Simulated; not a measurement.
**PbO (model cell, started as CsCl type): a soft mode frozen in**

Aim: this structure of PbO (model cell, started as CsCl type) is to be tested for unstable modes, and one is followed downhill.

Program: an electronic-structure code. Level of theory: DFT LDA, scalar-relativistic, plane waves, PAW. Results are calculated unless marked as measured.

The structure was built from a prototype and need not be the compound's stable phase.

## 1. The structure

The structure is cubic, space group Pm-3m (No. 221). Conventional cell: a = 3.124 Å, b = 3.124 Å, c = 3.124 Å, α = 90.00°, β = 90.00°, γ = 90.00°. Pb has 8 O at 2.71 Å nearest. O has 8 Pb at 2.71 Å nearest. Farther neighbours and most contacts between anions are not listed.

Structure file:

```cif
data_structure
_symmetry_space_group_name_H-M 'P 1'
_symmetry_Int_Tables_number 1
_cell_length_a 3.1242
_cell_length_b 3.1242
_cell_length_c 3.1242
_cell_angle_alpha 90.000
_cell_angle_beta 90.000
_cell_angle_gamma 90.000
_cell_volume 30.49
loop_
_atom_site_label
_atom_site_type_symbol
_atom_site_fract_x
_atom_site_fract_y
_atom_site_fract_z
_atom_site_occupancy
Pb1 Pb 0.00000 0.00000 0.00000 1
O2 O 0.50000 0.50000 0.50000 1
```

## 2. Phonons on a q mesh

The cell comes from relaxations at this level that are not shown. Stability and thermal properties need the whole zone. Linear response on a 4×4×4 q mesh gives force constants as far as a supercell of that size would.

Input file input.yaml:

```yaml
crystal:
  lattice:
    - [3.1241775346, 0.0, 0.0]
    - [0.0, 3.1241775346, 0.0]
    - [0.0, 0.0, 3.1241775346]
  atoms:
    - { symbol: Pb, position: [0.0, 0.0, 0.0] }
    - { symbol: O, position: [0.5, 0.5, 0.5] }
kpoints:
  mp_grid: { grid: [12, 12, 12] }
hamiltonian:
  xc: lda
scf:
  occupations: { method: fixed }
output:
  eigenvalues: true
phonons:
  method: dfpt
  qmesh: [4, 4, 4]
  temperatures: { t_max: 1000, t_step: 50 }
  qpath:
    path:
      - [[0.0, 0.0, 0.0], [0.0, 0.5, 0.0], [0.5, 0.5, 0.0], [0.0, 0.0, 0.0], [0.5, 0.5, 0.5], [0.0, 0.5, 0.0]]
      - [[0.5, 0.5, 0.5], [0.5, 0.5, 0.0]]
    npoints: 10
```

Launch:

```console
$ dft run input.yaml --threads 4 --pin off --max-ram 7168MiB --backend cpu --events-out ev --progress --plain --runs-dir out
```

Numbers of over 12 decimals in the logs are rounded to 6 here.

Output:

```text
Engine: dft, aarch64-unknown-linux-gnu
Pseudopotentials: kind: paw
Pseudopotential: Pb, paw, valence charge 14, recommended cutoff 420 eV (normal), Pb.paw
Pseudopotential: O, paw, valence charge 6, recommended cutoff 420 eV (normal), O.paw
Functional definition: SPW92
  exchange = slater_x
  correlation = pw_c
Crystal: 2 atoms, lattice volume = 30.493 Å³
Basis set: ecut = 420 eV, 619 PW (Γ), exchange–correlation on 48×48×48 points (8 copies of the dense FFT grid, shifted against one another)
Bands: 14, of which v1, the nominal top of the filled ones, is band 10 counted from 1 (9 counted from 0)
Symmetry: 48 space group operations
k-points: 84 of 1728
Non-local potential: Pb, projectors of the file, l = 0: 2, l = 1: 2, l = 2: 2, l = 3: 2
Non-local potential: O, projectors of the file, l = 0: 2, l = 1: 2, l = 2: 1
PAW form: soft (Blöchl's): semilocal exchange-correlation on the pseudo side does not see the compensation charge
PAW frozen core: Pb, regenerated for the run's functional, and the local potential with it (the file was generated under x = pbe(κ = 0.804, μ = 0.219515), c = pbe(β = 0.066725))
PAW frozen core: O, regenerated for the run's functional, and the local potential with it (the file was generated under x = pbe(κ = 0.804, μ = 0.219515), c = pbe(β = 0.066725))
PAW one-centre angular grid: Pb, 590 points (default); XC on 64 Gauss nodes
PAW one-centre angular grid: O, 110 points (default); XC on 64 Gauss nodes
Initial density: superposition of atomic densities (neutral atoms: chi_scale 0, normalization atom), corrected by the library's trained network
Initial wavefunctions: pseudopotential atomic-orbital guess
Functional: x = slater, c = lda
SCF iter   1: F=—  HF=-12156.380067 eV  |F-HF|=—  |Δ(HF+E_count)|=         —  Δρ=1.32e-2  dr2=4.95e-2  ethr=1.77e-3  ⟨swp⟩=4.5  Hψ=5581  notcnv=0  defer=142
preconditioner: auto → none  [insulator: Δε(μ)=0.000 eV  Ē_g=18.000 eV  n_scr=6 (ndim 8)  ℏωp=30.1 eV  f_vac=0.000  ε∞_Penn≈3.8]
SCF iter   2: F=—  HF=-12156.379755 eV  |F-HF|=—  |Δ(HF+E_count)|=   3.12e-4  Δρ=1.39e-2  dr2=5.64e-2  ethr=2.47e-4  ⟨swp⟩=2.3  Hψ=2428  notcnv=0  defer=161
SCF iter   3: F=—  HF=-12156.367966 eV  |F-HF|=—  |Δ(HF+E_count)|=   1.18e-2  Δρ=2.09e-3  dr2=9.48e-4  ethr=2.47e-4  ⟨swp⟩=2.5  Hψ=1627  notcnv=0  defer=154
SCF iter   4: F=—  HF=-12156.367765 eV  |F-HF|=—  |Δ(HF+E_count)|=   2.00e-4  Δρ=3.48e-4  dr2=1.04e-5  ethr=4.74e-6  ⟨swp⟩=2.8  Hψ=2322  notcnv=0  defer=159
SCF iter   5: F=—  HF=-12156.367763 eV  |F-HF|=—  |Δ(HF+E_count)|=   1.79e-6  Δρ=1.30e-4  dr2=3.53e-6  ethr=5.18e-8  ⟨swp⟩=2.0  Hψ=2020  notcnv=0  defer=116
SCF iter   6: F=—  HF=-12156.367763 eV  |F-HF|=—  |Δ(HF+E_count)|=   6.41e-7  Δρ=4.22e-6  dr2=2.77e-9  ethr=1.76e-8  ⟨swp⟩=2.1  Hψ=1967  notcnv=0  defer=97
SCF iter   7: F=—  HF=-12156.367764 eV  |F-HF|=—  |Δ(HF+E_count)|=   1.73e-6  Δρ=6.02e-7  dr2=7.68e-11  ethr=1.38e-11  ⟨swp⟩=2.1  Hψ=1993  notcnv=0  defer=86
SCF iter   8: F=-12156.367764 eV  HF=-12156.367764 eV  |F-HF|=1.82e-12  |Δ(HF+E_count)|=  1.82e-11  Δρ=1.99e-8  dr2=9.01e-14  ethr=1.00e-12  ⟨swp⟩=8.0  Hψ=7023  notcnv=0
SCF 1 converged in 8 iterations: F = -12156.367764 eV  dr2 = 9.01e-14
  greatest PAW one-centre occupation: 0.982 electrons in one spin orbital (limit 2), on the Pb atom at site 0 (counted from 0), in its partial waves of l = 2
k-points: 196 of 1728 (irreducible under 8 space group operations, time reversal used)
Initial density: read from a saved state, or passed on in memory by an earlier SCF of this step, an earlier step, the calling program or the single point that the run made first
iter 1 solved again at ethr=8.65e-8 eV; its pass at ethr=3.10e-3 eV (dr2=1.73e-5 eV) is discarded
SCF iter   1: F=—  HF=-12156.367763 eV  |F-HF|=—  |Δ(HF+E_count)|=         —  Δρ=3.04e-7  dr2=1.51e-11  ethr=8.65e-8  ⟨swp⟩=3.6  Hψ=21411  notcnv=0  defer=375
eigensolver tolerance schedule: the retry pair's looser diagonalisation over-reported the residual by 1144331.64 of it (diagonalisation noise at an unbounded share of the residual, at the tolerance the schedule requests for it); recorded, not acted on — ethr = c·dr2/N_el stays at c = 1.0e-1
preconditioner: auto → none  [insulator: Δε(μ)=0.076 eV  Ē_g=18.061 eV  n_scr=6 (ndim 8)  ℏωp=30.1 eV  f_vac=0.000  ε∞_Penn≈3.8]
SCF iter   2: F=—  HF=-12156.367764 eV  |F-HF|=—  |Δ(HF+E_count)|=   1.28e-6  Δρ=4.91e-7  dr2=5.77e-11  ethr=1.00e-12  ⟨swp⟩=8.2  Hψ=15134  notcnv=0
SCF iter   3: F=-12156.367764 eV  HF=-12156.367764 eV  |F-HF|=3.64e-12  |Δ(HF+E_count)|=  1.46e-11  Δρ=1.44e-7  dr2=3.53e-12  ethr=1.00e-12  ⟨swp⟩=1.0  Hψ=6272  notcnv=0
SCF 2 converged in 3 iterations: F = -12156.367764 eV  dr2 = 3.53e-12
NSCF: frozen V_eff on 196 k-points
NSCF: frozen V_eff on 87 k-points
DFPT response loops at Γ: preconditioner auto → none (the input reference at scf.mixing.eps_inf says where Resta's filter doesn't serve); β = 0.50; Broyden in place of MSR1
phonons: the run's symmetry doesn't show that the Born effective charges vanish, and it interpolates frequencies without the dipole-dipole term. In a polar insulator or semiconductor they then lack LO-TO splitting, and the branches near Gamma, sound speeds, density of states, thermodynamics and thermal conductivity can be off. Where the input admits it, phonons.dielectric: true or phonons.non_analytic_term supplies t [...]
NSCF: frozen V_eff on 84 k-points
NSCF: frozen V_eff on 196 k-points
DFPT response loops at q = (0, 0, 0) (fractional): mixed as the last ones told, above
NSCF: frozen V_eff on 1176 k-points
DFPT response loops at q = (0, 0, 0.25) (fractional): preconditioner auto → Resta (q_TF=auto, 2.543 Å⁻¹)  ε∞=28.1 (no band partly filled); β = 1.00, the filter's whole step (`scf.mixing.beta` (0.50) is not read by the response loops at its default; to damp them type it under 1.00, their step now; it binds the ground state too); Broyden in place of MSR1
NSCF: frozen V_eff on 686 k-points
DFPT response loops at q = (0, 0, -0.5) (fractional): mixed as the last ones told, above
NSCF: frozen V_eff on 2016 k-points
DFPT response loops at q = (0, 0.25, 0.25) (fractional): mixed as the last ones told, above
NSCF: frozen V_eff on 1176 k-points
DFPT response loops at q = (0, 0.25, -0.5) (fractional): mixed as the last ones told, above
NSCF: frozen V_eff on 686 k-points
DFPT response loops at q = (0, -0.5, -0.5) (fractional): mixed as the last ones told, above
NSCF: frozen V_eff on 1872 k-points
DFPT response loops at q = (0.25, 0.25, 0.25) (fractional): mixed as the last ones told, above
NSCF: frozen V_eff on 2016 k-points
DFPT response loops at q = (0.25, 0.25, -0.5) (fractional): mixed as the last ones told, above
NSCF: frozen V_eff on 1176 k-points
DFPT response loops at q = (0.25, -0.5, -0.5) (fractional): mixed as the last ones told, above
NSCF: frozen V_eff on 392 k-points
DFPT response loops at q = (-0.5, -0.5, -0.5) (fractional): mixed as the last ones told, above
SCF converged after 8 iterations
Free energy (F): -12156.367764 eV
Harris-Foulkes:  -12156.367764 eV  (|F-HF|=1.82e-12)
Internal energy: -12156.367764 eV  (E = F + TS)
E sigma→0 (E₀):  -12156.367764 eV
Fermi energy:    12.221645 eV
--- Per-component energies (eV) ---
  E_band       = 15.765361
  E_kinetic    = 461.272043
  E_local      = -1056.716791  (includes V_loc(G=0)·N_el)
  E_nonlocal   = 404.197055
  E_hartree    = 401.667211
  E_xc         = -293.197827
  E_vxc        = -228.573472  (∫ρ·V_xc dr)
  E_paw        = -10246.153230  (= ΣΔE_a)
  E_vpaw       = -367.750362  (= ΣTr[D̂ρ^β])
  E_aug_tail   = 0.002459  (compensation charges beyond the density's cutoff)
  E_ewald      = -1827.457893
  E_core_change = 0.019208  (= ΣΔE_core)
  E_smearing   = -0.000000  (= −TS)
  E_closure    = 0.000000  (closes the sum)
  Σ components = -12156.367764   (vs F -12156.367764, Δ=0.00e0)
--- Band table (eV; the first three rows and the last of 84) ---
  k-point 0: bands = [... 6 lower, 3.6696, 9.9713, 9.9713, 9.9713, 20.9754, 20.9754, 20.9754, 21.8757]
  k-point 1: bands = [... 6 lower, 3.5951, 9.9923, 10.0277, 10.0277, 19.6352, 20.9326, 20.9326, 21.9164]
  k-point 2: bands = [... 6 lower, 3.3906, 10.0713, 10.1847, 10.1847, 17.8543, 20.8000, 20.8000, 22.0375]
  k-point 83: bands = [... 6 lower, 8.9149, 9.5469, 9.5469, 9.5469, 12.5560, 12.5560, 12.5560, 25.6877]
--- Phonons (Γ-DFPT): 2 representative perturbations + reference (Σ response iterations 7) ---
  ASR residual: 2.664e-5 → 0.000e0 eV/Å²; symmetrization residual: 1.087e-6 eV/Å²
  ASR residual per site (eV/Å²): 2.66e-5 1.03e-5
  Γ frequencies (cm⁻¹): -207.93 -207.93 -207.93 0.00 0.00 0.00
--- Phonons (arbitrary-q DFPT): 10 irreducible q on the 4×4×4 mesh ---
  q = [0.0000, 0.0000, 0.0000] (star 1, of the zone-centre solve; hermiticity 9.20e-7, symmetrization 4.73e-12): -207.93 -207.93 -207.93 -0.00 0.00 0.00
  q = [0.0000, 0.0000, 0.2500] (star 6, 4 solved perturbations in 1848 linear systems a pass and spin channel, the states on 588 of 1728 k-point pairs; hermiticity 6.88e-7, symmetrization 3.69e-14): -111.16 -111.16 44.51 44.51 107.67 344.61
  q = [0.0000, 0.0000, -0.5000] (star 3, 4 solved perturbations in 1078 linear systems a pass and spin channel, the states on 343 of 1728 k-point pairs; hermiticity 1.25e-14, symmetrization 1.28e-12): -62.28 -62.28 137.48 137.48 150.87 367.69
  q = [0.0000, 0.2500, 0.2500] (star 12, 4 solved perturbations in 3108 linear systems a pass and spin channel, the states on 1008 of 1728 k-point pairs; hermiticity 8.55e-7, symmetrization 3.40e-13): -177.33 -94.71 47.63 93.38 101.71 307.16
  q = [0.0000, 0.2500, -0.5000] (star 12, 6 solved perturbations on 588 of 1728 k-point pairs; hermiticity 4.11e-7, symmetrization 2.32e-14): -71.15 50.55 58.77 62.97 138.01 263.04
  q = [0.0000, -0.5000, -0.5000] (star 3, 4 solved perturbations in 1078 linear systems a pass and spin channel, the states on 343 of 1728 k-point pairs; hermiticity 4.34e-7, symmetrization 1.53e-13): -205.85 -205.85 -129.00 -79.60 120.65 120.65
  q = [0.2500, 0.2500, 0.2500] (star 8, 2 solved perturbations on 936 of 1728 k-point pairs; hermiticity 7.95e-7, symmetrization 2.65e-12): 31.44 31.44 65.03 146.70 146.70 218.55
  q = [0.2500, 0.2500, -0.5000] (star 12, 4 solved perturbations in 3108 linear systems a pass and spin channel, the states on 1008 of 1728 k-point pairs; hermiticity 3.12e-7, symmetrization 2.35e-13): -158.28 -31.16 54.59 130.03 202.00 236.42
  q = [0.2500, -0.5000, -0.5000] (star 6, 4 solved perturbations in 1848 linear systems a pass and spin channel, the states on 588 of 1728 k-point pairs; hermiticity 1.68e-7, symmetrization 1.06e-13): 48.66 97.00 97.00 192.46 192.46 208.91
  q = [-0.5000, -0.5000, -0.5000] (star 1, 2 solved perturbations on 196 of 1728 k-point pairs; hermiticity 5.82e-14, symmetrization 4.09e-12): 101.35 101.35 101.35 281.15 281.15 281.15
  sum rule: each row above includes the acoustic sum rule's correction from the zone centre's row sums; it moved no ω² by more than (0.42 cm⁻¹)²
  mesh force constants: q→R imaginary residual 2.16e-18; ASR residual 2.664e-5 → 0.000e0 eV/Å²; symmetrization residual 4.441e-15 eV/Å²
  interpolated dispersion: 62 rows × 6 modes
  density of states and harmonic sums: on the 20×20×20 q-mesh, interpolated from the force constants of a 4×4×4 supercell (no non-analytic term)
  largest difference from the sums on the solved wave vectors: F 9.14e-2 eV, S 1.26e-4 and C_V 3.43e-5 eV/K
  zero-point energy: 0.036268 eV/cell   skipped modes (ω ≤ 0): 541, of them read as no rigid motion or as one in doubt: 538 (1.898e0 modes/cell left out, lowest -207.93 cm⁻¹)   left out of the sums: 3.16e-1 of the cell's modes: C_V's classical limit lies that fraction below 3 k_B per atom; for a crystal, a wire or a layer, F and S can be off by more, and a phonons.interpolated_qmesh denser along its periods is the remedy for the sampling
```

Elapsed: 2.4 min, on 4 threads of Arm Neoverse V2, shared host; peak memory 1.3 GiB.

The column dr2 measures how far the density is from self-consistency, as an energy; F and HF (Harris–Foulkes) agree once it is small.

This step gave:

```yaml
gap_on_the_k_mesh: 0.07584 eV
volume_per_atom: 15.25 Å³
sum_rule_residual_before_enforcement: 2.66e-5 eV/Å²
lowest_frequency_on_the_path: -207.9 cm⁻¹
point_group: m-3m
highest_frequency_on_the_path_or_at_a_solved_wavevector: 383.9 cm⁻¹
highest_optical_mode_at_the_zone_centre_no_lo_to_term: -207.9 cm⁻¹
lowest_optical_zone_centre_mode: -207.9 cm⁻¹
lowest_mode_on_the_q_mesh_acoustic_modes_at_gamma_apart: -207.9 cm⁻¹
```

Frequencies (cm⁻¹) solved at each irreducible wavevector; negative means imaginary. Frequencies by wavevector, by row:

| q in reciprocal lattice units | star | mode 1 | mode 2 | mode 3 | mode 4 | mode 5 | mode 6 |
| --- | --- | --- | --- | --- | --- | --- | --- |
| 0 0 0 | 1 | -207.9 | -207.9 | -207.9 | 0 | 0 | 0 |
| 0 0 0.25 | 6 | -111.2 | -111.2 | 44.5 | 44.5 | 107.7 | 344.6 |
| 0 0 -0.5 | 3 | -62.3 | -62.3 | 137.5 | 137.5 | 150.9 | 367.7 |
| 0 0.25 0.25 | 12 | -177.3 | -94.7 | 47.6 | 93.4 | 101.7 | 307.2 |
| 0 0.25 -0.5 | 12 | -71.2 | 50.5 | 58.8 | 63 | 138 | 263 |
| 0 -0.5 -0.5 | 3 | -205.8 | -205.8 | -129 | -79.6 | 120.7 | 120.7 |
| 0.25 0.25 0.25 | 8 | 31.4 | 31.4 | 65 | 146.7 | 146.7 | 218.6 |
| 0.25 0.25 -0.5 | 12 | -158.3 | -31.2 | 54.6 | 130 | 202 | 236.4 |
| 0.25 -0.5 -0.5 | 6 | 48.7 | 97 | 97 | 192.5 | 192.5 | 208.9 |
| -0.5 -0.5 -0.5 | 1 | 101.3 | 101.3 | 101.3 | 281.1 | 281.1 | 281.1 |

Interpolated from a 4×4×4 q mesh, without the LO-TO term. The phonon branches at the labelled points (cm⁻¹):

| point | branch 1 | branch 2 | branch 3 | branch 4 | branch 5 | branch 6 |
| --- | --- | --- | --- | --- | --- | --- |
| Γ | -208 | -208 | -208 | 0 | 0 | 0 |
| halfway | -111 | -111 | 44 | 44 | 108 | 345 |
| X | -62 | -62 | 138 | 138 | 151 | 368 |
| halfway | -71 | 51 | 59 | 63 | 138 | 263 |
| M | -206 | -206 | -129 | -80 | 121 | 121 |
| halfway | -177 | -95 | 48 | 93 | 102 | 307 |
| Γ | -208 | -208 | -208 | 0 | 0 | 0 |
| halfway | 31 | 31 | 65 | 147 | 147 | 218 |
| R | 101 | 101 | 101 | 281 | 281 | 281 |
| halfway | -158 | -31 | 55 | 130 | 202 | 236 |
| X | -62 | -62 | 138 | 138 | 151 | 368 |
| jump to R | 101 | 101 | 101 | 281 | 281 | 281 |
| halfway | 49 | 97 | 97 | 192 | 192 | 209 |
| M | -206 | -206 | -129 | -80 | 121 | 121 |

The phonon branches as a text plot (rows in cm⁻¹):

```
    372 |    *****                                      **
    347 |   *     *                                    *
    322 |
    298 |          *         **                       *
    273 |                  **        ***    *******       *
    248 |                      *             *   * ***     **
    224 |                 *             *  *     **  *      *
    199 |  *        *                    ** *      ** *      *
    174 |                           *    **       *    *
    150 |      ***** *   *      *       *  *          ****
    125 |    *** ** *******                        ***  *     ***
    100 |   * *    *      ****         *    *******       *****
     76 | ** *                **     ********     **       **
     51 |   *       *    * ***  *   ***            **  *     *
     26 |* *       *          ** * *    *            *
      2 |**                     ***
    -23 |         *                                 * *
    -48 | *      *  **    *              ***         ****     **
    -72 |    *************             *                **     **
    -97 |           **   *****                     *          *
   -122 |   *         ***     *      **               *         *
   -146 |            **       ** * **               *
   -171 |* *          * *    *  *                    *         *
   -196 |**            ******    ***                            *
         Γ      X      M          Γ            R        X|R     M
```

Symmetry leaves 10 wavevectors to solve. The lowest mode among them, the acoustic zeros apart, lies at Γ and is imaginary, 207.9i cm⁻¹, so the energy falls along it.

## 3. The mode frozen in, largest atomic shift 0 Å

The mode followed lies at Γ with frequency 207.9i cm⁻¹ and is 3-fold degenerate, the softest among the wavevectors solved. At small amplitude the distorted cell has space group no. 38 by a symmetry search on the positions. The undistorted cell that holds it gives the zero of energy on the same k mesh.

input.yaml, the sections that differ from step 2:

```yaml
scf:
  occupations: { method: gaussian, width: 0.02 }
output:
  forces: true
  stress: true
  eigenvalues: true
# crystal, kpoints, hamiltonian: as in step 2
# phonons: removed
```

Output:

```text
[...]
Crystal: 2 atoms, lattice volume = 30.493 Å³
Basis set: ecut = 420 eV, 619 PW (Γ)
Bands: 14, of which v1, the nominal top of the filled ones, is band 10 counted from 1 (9 counted from 0)
Symmetry: 48 space group operations
[...]
k-points: 84 of 1728
[...]
--- Band table (eV; the first three rows and the last of 84) ---
  k-point 0: bands = [... 6 lower, 3.6696, 9.9712, 9.9712, 9.9712, 20.9754, 20.9754, 20.9754, 21.8757]
  k-point 1: bands = [... 6 lower, 3.5951, 9.9922, 10.0277, 10.0277, 19.6352, 20.9326, 20.9326, 21.9164]
  k-point 2: bands = [... 6 lower, 3.3906, 10.0713, 10.1847, 10.1847, 17.8543, 20.8000, 20.8000, 22.0375]
  k-point 83: bands = [... 6 lower, 8.9149, 9.5469, 9.5469, 9.5469, 12.5560, 12.5560, 12.5560, 25.6877]
[key lines of the parts left out:]
SCF converged after 6 iterations
Free energy (F): -12156.367764 eV
Fermi energy:    12.259562 eV
P = ⅓ Tr σ = 0.0004 GPa (0.004 kbar)
```

It took 0.6 s on 4 threads; peak memory 0.33 GiB.

Numbers from this step:

```
pressure                         : 3.98e-4 GPa
energy from the undistorted cell : 0 meV/atom
```

The run ends at a pressure of 0.00 GPa.

## 4. The mode frozen in, largest atomic shift 0.45 Å

The atoms are moved along the unstable eigenvector, the largest shift by 0.45 Å, with the cell fixed.

input.yaml, the sections that differ from step 3:

```yaml
crystal:
  lattice:
    - [3.1241775346, 0.0, 0.0]
    - [0.0, 3.1241775346, 0.0]
    - [0.0, 0.0, 3.1241775346]
  atoms:
    - { symbol: Pb, position: [0.0, 0.0078643874, 0.0078643874] }
    - { symbol: O, position: [0.5, 0.3981498177, 0.3981498177] }
# kpoints, hamiltonian, scf, output: as in step 3
```

Output:

```text
[...]
Crystal: 2 atoms, lattice volume = 30.493 Å³
Basis set: ecut = 420 eV, 619 PW (Γ)
Bands: 14, of which v1, the nominal top of the filled ones, is band 10 counted from 1 (9 counted from 0)
Symmetry: 4 space group operations
[...]
k-points: 301 of 1728 (time reversal used)
[...]
--- Band table (eV; the first three rows and the last of 301) ---
  k-point 0: bands = [... 6 lower, 3.9861, 9.5116, 9.7768, 10.0967, 18.7632, 20.2142, 21.3798, 23.4740]
  k-point 1: bands = [... 6 lower, 3.9146, 9.5649, 9.7975, 10.1145, 18.4953, 19.9907, 21.3353, 23.4747]
  k-point 2: bands = [... 6 lower, 3.7144, 9.7125, 9.8549, 10.1905, 17.4572, 19.9282, 21.2024, 23.4979]
  k-point 300: bands = [... 6 lower, 7.9174, 8.5714, 9.4037, 9.4763, 12.5425, 13.9475, 14.0527, 24.5251]
[key lines of the parts left out:]
SCF converged after 6 iterations
Free energy (F): -12156.517249 eV
Fermi energy:    12.339442 eV
P = ⅓ Tr σ = 5.8718 GPa (58.718 kbar)
```

The job ended after 2.6 s (4 threads; peak memory 0.44 GiB; 9.7 s of CPU time).

This step gave:

```
pressure                         : 5.872 GPa
gap on the k-mesh                : 0.2744 eV
energy from the undistorted cell : -74.74 meV/atom
```

The energy, extrapolated to zero smearing, is -74.74 meV/atom against the undistorted cell.

The run ends at a pressure of 5.87 GPa, with forces up to 0.16 eV/Å.

(Part 1 of 3 ends here.)

[Logs are printed without paths, hosts, clocks, repeated set-up lines and the standing remarks that a program may print on its own settings, such as how far it seeks lower states.]

[Hosts, paths, dates, database ids (printed as entryN), source tags and the programs' standing remarks are cut or masked in the printed files.]
